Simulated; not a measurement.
# Ag(111) / 3 × (3 Ir(111), 3 Ag(111)) / Ag(111): do interface resistances add?, part 2 of 2

Wanted: transmission through repeats of Ag(111) / 3 × (3 Ir(111), 3 Ag(111)) / Ag(111).

unnamed code; plane-wave DFT, PBE, PAW files; ballistic transport by layer matching (Landauer), zero bias; PAW set soft_1 (the session's first sound run).

So far, transmission per spin nearest the Fermi level: step 2 (with 3 films) 0.478.

## (3) With 4 films, bilayers 4

The stack now holds 4 films; the k-mesh follows the cell, and the energies span -0.27 to 0.27 eV.

System of this step: Ag(111) / 4 × (3 Ir(111), 3 Ag(111)) / Ag(111). The cell holds 30 atoms: 18 Ag and 12 Ir. Its edges and angles: a = 2.889 Å, b = 2.889 Å, c = 65.949 Å, α = 90.0°, β = 90.0°, γ = 120.0°. It derives from Ag and Ir. Regions: lead, 9 atoms (9 Ag); films, 21 atoms (12 Ir and 9 Ag). The structure is stacked along c, and the current runs across the ab planes.

File input.yaml:

```yaml
crystal:
  lattice:
    - [2.8893797293, 0.0, 0.0]
    - [-1.4446898646, 2.5022762467, 0.0]
    - [0.0, 0.0, 65.9490030591]
  atoms:
    - { symbol: Ag, position: [0.0, 0.0, 0.0178863103] }
    - { symbol: Ag, position: [0.3333333333, 0.6666666667, 0.053658931] }
    - { symbol: Ag, position: [0.6666666667, 0.3333333333, 0.0894315517] }
    - { symbol: Ag, position: [0.0, 0.0, 0.1252041723] }
    - { symbol: Ir, position: [0.3333333333, 0.6666666667, 0.1579276838] }
    - { symbol: Ir, position: [0.6666666667, 0.3333333333, 0.1876020862] }
    - { symbol: Ir, position: [0.0, 0.0, 0.2172764885] }
    - { symbol: Ag, position: [0.3333333333, 0.6666666667, 0.25] }
    - { symbol: Ag, position: [0.6666666667, 0.3333333333, 0.2857726207] }
    - { symbol: Ag, position: [0.0, 0.0, 0.3215452413] }
    - { symbol: Ir, position: [0.3333333333, 0.6666666667, 0.3542687528] }
    - { symbol: Ir, position: [0.6666666667, 0.3333333333, 0.3839431552] }
    - { symbol: Ir, position: [0.0, 0.0, 0.4136175575] }
    - { symbol: Ag, position: [0.3333333333, 0.6666666667, 0.446341069] }
    - { symbol: Ag, position: [0.6666666667, 0.3333333333, 0.4821136897] }
    - { symbol: Ag, position: [0.0, 0.0, 0.5178863103] }
    - { symbol: Ir, position: [0.3333333333, 0.6666666667, 0.5506098218] }
    - { symbol: Ir, position: [0.6666666667, 0.3333333333, 0.5802842242] }
    - { symbol: Ir, position: [0.0, 0.0, 0.6099586265] }
    - { symbol: Ag, position: [0.3333333333, 0.6666666667, 0.642682138] }
    - { symbol: Ag, position: [0.6666666667, 0.3333333333, 0.6784547587] }
    - { symbol: Ag, position: [0.0, 0.0, 0.7142273793] }
    - { symbol: Ir, position: [0.3333333333, 0.6666666667, 0.7469508908] }
    - { symbol: Ir, position: [0.6666666667, 0.3333333333, 0.7766252932] }
    - { symbol: Ir, position: [0.0, 0.0, 0.8062996955] }
    - { symbol: Ag, position: [0.3333333333, 0.6666666667, 0.839023207] }
    - { symbol: Ag, position: [0.6666666667, 0.3333333333, 0.8747958277] }
    - { symbol: Ag, position: [0.0, 0.0, 0.9105684483] }
    - { symbol: Ag, position: [0.3333333333, 0.6666666667, 0.946341069] }
    - { symbol: Ag, position: [0.6666666667, 0.3333333333, 0.9821136897] }
kpoints:
  mp_grid: { grid: [15, 15, 1] }
hamiltonian:
  xc: pbe
  pseudopotentials: { kind: paw, paw: { folder: soft_1 } }
scf:
  occupations: { method: fermi_dirac, width: 0.1 }
output:
  transmission:
    leads: [[0, 1]]
    kmesh: [28, 28]
    e_range: [-0.27, 0.27]
    de: 0.036
  write_potential: true
  write_density: true
  volumetric_format: npy
```

Started as:

```bash
dft run input.yaml --threads 4 --pin off --max-ram 8192MiB --backend cpu --events-out ev --progress --plain --runs-dir out
```

Numbers of over 12 decimals in the logs are rounded to 6 here.

The log of the run:

```text
[...]
Crystal: 30 atoms, lattice volume = 476.813 Å³
Basis set: ecut = 420 eV, 9305 PW (Γ)
Bands: 328, of which v1, the nominal top of the filled ones, is band 273 counted from 1 (272 counted from 0)
Symmetry: 12 space group operations
[...]
k-points: 27 of 225
[...]
--- Transmission ---
  basis      : 61 plane waves across, 98 finite elements along
  points     : 80, standing for a mesh of 28 x 28
[...]
filled         : 31.4 meV over the level at which it is neutral
    channels       : 7.844388e-1 a spin
[...]
slowest decay  : 0.0460 /Å at (0.0714, 0.0000)
  junction   : crystal 0 to crystal 0, -0.70 to 62.89 Å
    transmission   : 4.607191e-1 a spin
[...]
resistance     : 7.6521e-4 Ω µm² beyond half of each lead's own
[key lines of the parts left out:]
SCF converged after 13 iterations
Free energy (F): -279866.232549 eV
Fermi energy:    20.179379 eV
```

It took 2.5 min on 4 threads of Intel Xeon Platinum 8375C at 2.90GHz (Ice Lake), shared host; peak memory 4.6 GiB; 9.5 min of CPU time.

This step gave:

| Property | Result |
| --- | --- |
| free energy | -279866.2325 eV |
| energy at zero smearing | -279865.8735 eV |
| Fermi energy | 20.18 eV |
| lead conductance per cell | 0.7871 G₀ |
| conductance of the junction | 5.13e14 S/m² |
| junction conductance per cell | 0.4784 G₀ |
| estimated errors of the junction's conductance | 0.3, 0, 10.4, 7.9, 4.2 % (energy step, band edges, k-mesh, leads' steps, distance from neutral) |
| area resistance that the stack adds (contact term taken off, spin by spin) | 0.7652 fΩ m² |

Per spin. Transmission, zone mean against energy, zero at the Fermi level:

```csv
energy (eV),"transmission, zone mean"
-0.270,0.434
-0.234,0.455
-0.198,0.458
-0.162,0.486
-0.126,0.491
-0.090,0.493
-0.054,0.535
-0.018,0.502
0.018,0.461
0.054,0.427
0.090,0.396
0.126,0.445
0.162,0.457
0.198,0.455
0.234,0.458
0.270,0.416
```

The conductance of the junction is 5.1e14 S/m², 1.4 % under the 5.2e14 S/m² of the last finished run, within the error estimates, leads' steps apart, of 10 and 10 %.

## (4) With 5 films, bilayers 5

The stack now holds 5 films; the k-mesh follows the cell, and the energies span -0.27 to 0.27 eV.

System of this step: Ag(111) / 5 × (3 Ir(111), 3 Ag(111)) / Ag(111). The cell holds 36 atoms: 21 Ag and 15 Ir. Cell: a = 2.889 Å, b = 2.889 Å, c = 78.898 Å, α = 90.0°, β = 90.0°, γ = 120.0°. It derives from Ag and Ir. Regions: lead, 9 atoms (9 Ag); films, 27 atoms (15 Ir and 12 Ag). The structure is stacked along c, and the current runs across the ab planes.

File input.yaml:

```yaml
crystal:
  lattice:
    - [2.8893797293, 0.0, 0.0]
    - [-1.4446898646, 2.5022762467, 0.0]
    - [0.0, 0.0, 78.897500819]
  atoms:
    - { symbol: Ag, position: [0.0, 0.0, 0.0149508454] }
    - { symbol: Ag, position: [0.3333333333, 0.6666666667, 0.0448525361] }
    - { symbol: Ag, position: [0.6666666667, 0.3333333333, 0.0747542269] }
    - { symbol: Ag, position: [0.0, 0.0, 0.1046559176] }
    - { symbol: Ir, position: [0.3333333333, 0.6666666667, 0.1320089128] }
    - { symbol: Ir, position: [0.6666666667, 0.3333333333, 0.1568132124] }
    - { symbol: Ir, position: [0.0, 0.0, 0.181617512] }
    - { symbol: Ag, position: [0.3333333333, 0.6666666667, 0.2089705072] }
    - { symbol: Ag, position: [0.6666666667, 0.3333333333, 0.238872198] }
    - { symbol: Ag, position: [0.0, 0.0, 0.2687738887] }
    - { symbol: Ir, position: [0.3333333333, 0.6666666667, 0.2961268839] }
    - { symbol: Ir, position: [0.6666666667, 0.3333333333, 0.3209311835] }
    - { symbol: Ir, position: [0.0, 0.0, 0.3457354831] }
    - { symbol: Ag, position: [0.3333333333, 0.6666666667, 0.3730884783] }
    - { symbol: Ag, position: [0.6666666667, 0.3333333333, 0.4029901691] }
    - { symbol: Ag, position: [0.0, 0.0, 0.4328918598] }
    - { symbol: Ir, position: [0.3333333333, 0.6666666667, 0.460244855] }
    - { symbol: Ir, position: [0.6666666667, 0.3333333333, 0.4850491546] }
    - { symbol: Ir, position: [0.0, 0.0, 0.5098534543] }
    - { symbol: Ag, position: [0.3333333333, 0.6666666667, 0.5372064494] }
    - { symbol: Ag, position: [0.6666666667, 0.3333333333, 0.5671081402] }
    - { symbol: Ag, position: [0.0, 0.0, 0.5970098309] }
    - { symbol: Ir, position: [0.3333333333, 0.6666666667, 0.6243628261] }
    - { symbol: Ir, position: [0.6666666667, 0.3333333333, 0.6491671257] }
    - { symbol: Ir, position: [0.0, 0.0, 0.6739714254] }
    - { symbol: Ag, position: [0.3333333333, 0.6666666667, 0.7013244205] }
    - { symbol: Ag, position: [0.6666666667, 0.3333333333, 0.7312261113] }
    - { symbol: Ag, position: [0.0, 0.0, 0.761127802] }
    - { symbol: Ir, position: [0.3333333333, 0.6666666667, 0.7884807972] }
    - { symbol: Ir, position: [0.6666666667, 0.3333333333, 0.8132850968] }
    - { symbol: Ir, position: [0.0, 0.0, 0.8380893965] }
    - { symbol: Ag, position: [0.3333333333, 0.6666666667, 0.8654423917] }
    - { symbol: Ag, position: [0.6666666667, 0.3333333333, 0.8953440824] }
    - { symbol: Ag, position: [0.0, 0.0, 0.9252457731] }
    - { symbol: Ag, position: [0.3333333333, 0.6666666667, 0.9551474639] }
    - { symbol: Ag, position: [0.6666666667, 0.3333333333, 0.9850491546] }
kpoints:
  mp_grid: { grid: [15, 15, 1] }
hamiltonian:
  xc: pbe
  pseudopotentials: { kind: paw, paw: { folder: soft_1 } }
scf:
  occupations: { method: fermi_dirac, width: 0.1 }
output:
  transmission:
    leads: [[0, 1]]
    kmesh: [28, 28]
    e_range: [-0.27, 0.27]
    de: 0.036
  write_potential: true
  write_density: true
  volumetric_format: npy
```

The log of the run:

```text
[...]
Crystal: 36 atoms, lattice volume = 570.431 Å³
Basis set: ecut = 420 eV, 11123 PW (Γ)
Bands: 393, of which v1, the nominal top of the filled ones, is band 327 counted from 1 (326 counted from 0)
Symmetry: 12 space group operations
[...]
k-points: 27 of 225
[...]
--- Transmission ---
  basis      : 61 plane waves across, 117 finite elements along
  points     : 80, standing for a mesh of 28 x 28
[...]
filled         : 33.2 meV over the level at which it is neutral
    channels       : 7.844388e-1 a spin
[...]
slowest decay  : 0.0465 /Å at (0.0714, 0.0000)
  junction   : crystal 0 to crystal 0, -0.70 to 75.84 Å
    transmission   : 4.565133e-1 a spin
[...]
resistance     : 7.8977e-4 Ω µm² beyond half of each lead's own
[key lines of the parts left out:]
SCF converged after 13 iterations
Free energy (F): -338446.878118 eV
Fermi energy:    20.308632 eV
```

Elapsed: 3.4 min, on 4 threads; peak memory 6.4 GiB.

Numbers from this step:

* free energy: -338446.8781 eV
* energy at zero smearing: -338446.4343 eV
* Fermi energy: 20.31 eV
* lead conductance per cell: 0.7872 G₀
* conductance of the junction: 5.06e14 S/m²
* junction conductance per cell: 0.4724 G₀
* estimated errors of the junction's conductance: 0.6, 1.8, 11.1, 9.5, 3.5 % (energy step, band edges, k-mesh, leads' steps, distance from neutral)
* area resistance that the stack adds (contact term taken off, spin by spin): 0.7898 fΩ m²

Per spin. Table of transmission, zone mean by energy, zero at the Fermi level:

```csv
energy (eV),"transmission, zone mean"
-0.270,0.426
-0.234,0.457
-0.198,0.456
-0.162,0.476
-0.126,0.494
-0.090,0.494
-0.054,0.513
-0.018,0.498
0.018,0.457
0.054,0.419
0.090,0.387
0.126,0.435
0.162,0.452
0.198,0.456
0.234,0.447
0.270,0.424
```

The conductance of the junction is 5.1e14 S/m², 1.2 % under the 5.1e14 S/m² of the last finished run, within the error estimates, leads' steps apart, of 10 and 11 %.

## (5) The ladder

Times are for 4 threads of Intel Xeon Platinum 8375C at 2.90GHz (Ice Lake), shared host. Results by setting:

```csv
no.,bilayers,"area resistance that the stack adds (contact term taken off, spin by spin) (fΩ m²)",conductance of the junction (S/m²),time,memory (GiB)
1,3,0.7386,5.20e14,2.6 min,3.1
2,4,0.7652,5.13e14,2.5 min,4.6
3,5,0.7898,5.06e14,3.4 min,6.4
```

## (6) With 4 films

The run is repeated with changed settings as a check of sensitivity.

This step: plane-wave DFT, PBE, PAW files; ballistic transport by layer matching (Landauer), zero bias; changed: output.transmission.temperature = 150.0; PAW set soft_1.

System of this step: Ag(111) / 4 × (3 Ir(111), 3 Ag(111)) / Ag(111). The cell holds 30 atoms: 18 Ag and 12 Ir. Cell: a = 2.889 Å, b = 2.889 Å, c = 65.949 Å, α = 90.0°, β = 90.0°, γ = 120.0°. It derives from Ag and Ir. Regions: lead, 9 atoms (9 Ag); films, 21 atoms (12 Ir and 9 Ag). The structure is stacked along c, and the current runs across the ab planes.

File input.yaml:

```yaml
crystal:
  lattice:
    - [2.8893797293, 0.0, 0.0]
    - [-1.4446898646, 2.5022762467, 0.0]
    - [0.0, 0.0, 65.9490030591]
  atoms:
    - { symbol: Ag, position: [0.0, 0.0, 0.0178863103] }
    - { symbol: Ag, position: [0.3333333333, 0.6666666667, 0.053658931] }
    - { symbol: Ag, position: [0.6666666667, 0.3333333333, 0.0894315517] }
    - { symbol: Ag, position: [0.0, 0.0, 0.1252041723] }
    - { symbol: Ir, position: [0.3333333333, 0.6666666667, 0.1579276838] }
    - { symbol: Ir, position: [0.6666666667, 0.3333333333, 0.1876020862] }
    - { symbol: Ir, position: [0.0, 0.0, 0.2172764885] }
    - { symbol: Ag, position: [0.3333333333, 0.6666666667, 0.25] }
    - { symbol: Ag, position: [0.6666666667, 0.3333333333, 0.2857726207] }
    - { symbol: Ag, position: [0.0, 0.0, 0.3215452413] }
    - { symbol: Ir, position: [0.3333333333, 0.6666666667, 0.3542687528] }
    - { symbol: Ir, position: [0.6666666667, 0.3333333333, 0.3839431552] }
    - { symbol: Ir, position: [0.0, 0.0, 0.4136175575] }
    - { symbol: Ag, position: [0.3333333333, 0.6666666667, 0.446341069] }
    - { symbol: Ag, position: [0.6666666667, 0.3333333333, 0.4821136897] }
    - { symbol: Ag, position: [0.0, 0.0, 0.5178863103] }
    - { symbol: Ir, position: [0.3333333333, 0.6666666667, 0.5506098218] }
    - { symbol: Ir, position: [0.6666666667, 0.3333333333, 0.5802842242] }
    - { symbol: Ir, position: [0.0, 0.0, 0.6099586265] }
    - { symbol: Ag, position: [0.3333333333, 0.6666666667, 0.642682138] }
    - { symbol: Ag, position: [0.6666666667, 0.3333333333, 0.6784547587] }
    - { symbol: Ag, position: [0.0, 0.0, 0.7142273793] }
    - { symbol: Ir, position: [0.3333333333, 0.6666666667, 0.7469508908] }
    - { symbol: Ir, position: [0.6666666667, 0.3333333333, 0.7766252932] }
    - { symbol: Ir, position: [0.0, 0.0, 0.8062996955] }
    - { symbol: Ag, position: [0.3333333333, 0.6666666667, 0.839023207] }
    - { symbol: Ag, position: [0.6666666667, 0.3333333333, 0.8747958277] }
    - { symbol: Ag, position: [0.0, 0.0, 0.9105684483] }
    - { symbol: Ag, position: [0.3333333333, 0.6666666667, 0.946341069] }
    - { symbol: Ag, position: [0.6666666667, 0.3333333333, 0.9821136897] }
kpoints:
  mp_grid: { grid: [15, 15, 1] }
hamiltonian:
  xc: pbe
  pseudopotentials: { kind: paw, paw: { folder: soft_1 } }
scf:
  occupations: { method: fermi_dirac, width: 0.1 }
output:
  transmission:
    leads: [[0, 1]]
    kmesh: [28, 28]
    e_range: [-0.27, 0.27]
    de: 0.036
    temperature: 150.0
  write_potential: true
  write_density: true
  volumetric_format: npy
```

The log of the run:

```text
[...]
Crystal: 30 atoms, lattice volume = 476.813 Å³
Basis set: ecut = 420 eV, 9305 PW (Γ)
Bands: 328, of which v1, the nominal top of the filled ones, is band 273 counted from 1 (272 counted from 0)
Symmetry: 12 space group operations
[...]
k-points: 27 of 225
[...]
SCF iter   1: F=—  HF=-279871.697976 eV  |F-HF|=—  |Δ(HF+E_count)|=         —  Δρ=6.08e-2  dr2=9.31e1  ethr=3.10e-3  ⟨swp⟩=4.4  Hψ=26389  notcnv=0  defer=361
[...]
SCF iter  13: F=-279866.232549 eV  HF=-279866.232549 eV  |F-HF|=9.30e-8  |Δ(HF+E_count)|=   2.44e-8  Δρ=8.69e-7  dr2=9.41e-8  ethr=1.83e-11  ⟨swp⟩=8.3  Hψ=31608  notcnv=0
SCF 1 converged in 13 iterations: F = -279866.232549 eV  dr2 = 9.41e-8
[...]
transmission: 784 of 7840 steps passed
transmission: 1568 of 7840 steps passed
[...]
transmission: 7840 of 7840 steps passed
SCF converged after 13 iterations
Free energy (F): -279866.232549 eV
[...]
Internal energy: -279865.514474 eV  (E = F + TS)
E sigma→0 (E₀):  -279865.873511 eV
Entropy (-TS):   -0.718075 eV (-23.936 meV/atom)
Fermi energy:    20.179379 eV
[...]
--- Band table (eV; the first three rows and the last of 27) ---
  k-point 0: bands = [... 269 lower, 18.7778, 18.8082, 19.2273, 19.2273, 19.2304, 19.2304, 19.2339, 19.2339, ... 51 higher]
  k-point 1: bands = [... 269 lower, 18.6186, 18.6873, 19.0454, 19.0478, 19.0505, 19.0526, 19.0729, 19.1140, ... 51 higher]
  k-point 2: bands = [... 269 lower, 18.3806, 18.6331, 18.7765, 18.9204, 18.9238, 18.9278, 18.9310, 18.9496, ... 51 higher]
  k-point 26: bands = [... 269 lower, 20.5458, 23.2928, 23.2928, 23.3087, 23.4254, 23.4254, 23.4277, 23.4277, ... 51 higher]
--- Transmission ---
  basis      : 61 plane waves across, 98 finite elements along
  points     : 80, standing for a mesh of 28 x 28
[...]
channels       : 7.844388e-1 a spin
    conductance    : none, the energies end too early or step too widely for 150 K: set another output.transmission.e_range or a lower de, or, where they end at an eighth of basis.ecutwfc, a higher one
    slowest decay  : 0.0460 /Å at (0.0714, 0.0000)
  junction   : crystal 0 to crystal 0, -0.70 to 62.89 Å
    transmission   : 4.607191e-1 a spin
[...]
```

Run time: 1.9 min. Hardware: 4 threads; peak memory 4.6 GiB; 7.5 min of CPU time.

Numbers from this step:

| Property | Result |
| --- | --- |
| free energy | -279866.2325 eV |
| energy at zero smearing | -279865.8735 eV |
| Fermi energy | 20.18 eV |

Per spin. Table of transmission, zone mean by energy, zero at the Fermi level:

```csv
energy (eV),"transmission, zone mean"
-0.270,0.434
-0.234,0.455
-0.198,0.458
-0.162,0.486
-0.126,0.491
-0.090,0.493
-0.054,0.535
-0.018,0.502
0.018,0.461
0.054,0.427
0.090,0.396
0.126,0.445
0.162,0.457
0.198,0.455
0.234,0.458
0.270,0.416
```

With these settings the solved energies don't cover or resolve the Fermi function, so the program prints no conductance.

## (7) Summary of results

| Item | Value |
| --- | --- |
| area resistance, 3 films | 0.739 fΩ m² |
| area resistance, 4 films | 0.765 fΩ m² |
| area resistance, 5 films | 0.790 fΩ m² |

The stack adds 0.74 fΩ m² with 3 films and 0.79 fΩ m² with 5. From 4 films on no step exceeds the two runs' error estimates together, so further interfaces add little that these runs resolve. Atoms sit on ideal sites and aren't relaxed. Spin-orbit coupling is left out, which matters for Ir. The program's error estimate for the conductance, leads' steps apart, is near 11 %. Ir(111) is stretched by 6.4 % in plane to fit Ag(111), at its own atomic volume.

[Logs are printed without paths, hosts, clocks, repeated set-up lines and the standing remarks that a program may print on its own settings, such as how far it seeks lower states.]

[Hosts, paths, dates, database ids (printed as entryN), source tags and the programs' standing remarks are cut or masked in the printed files.]
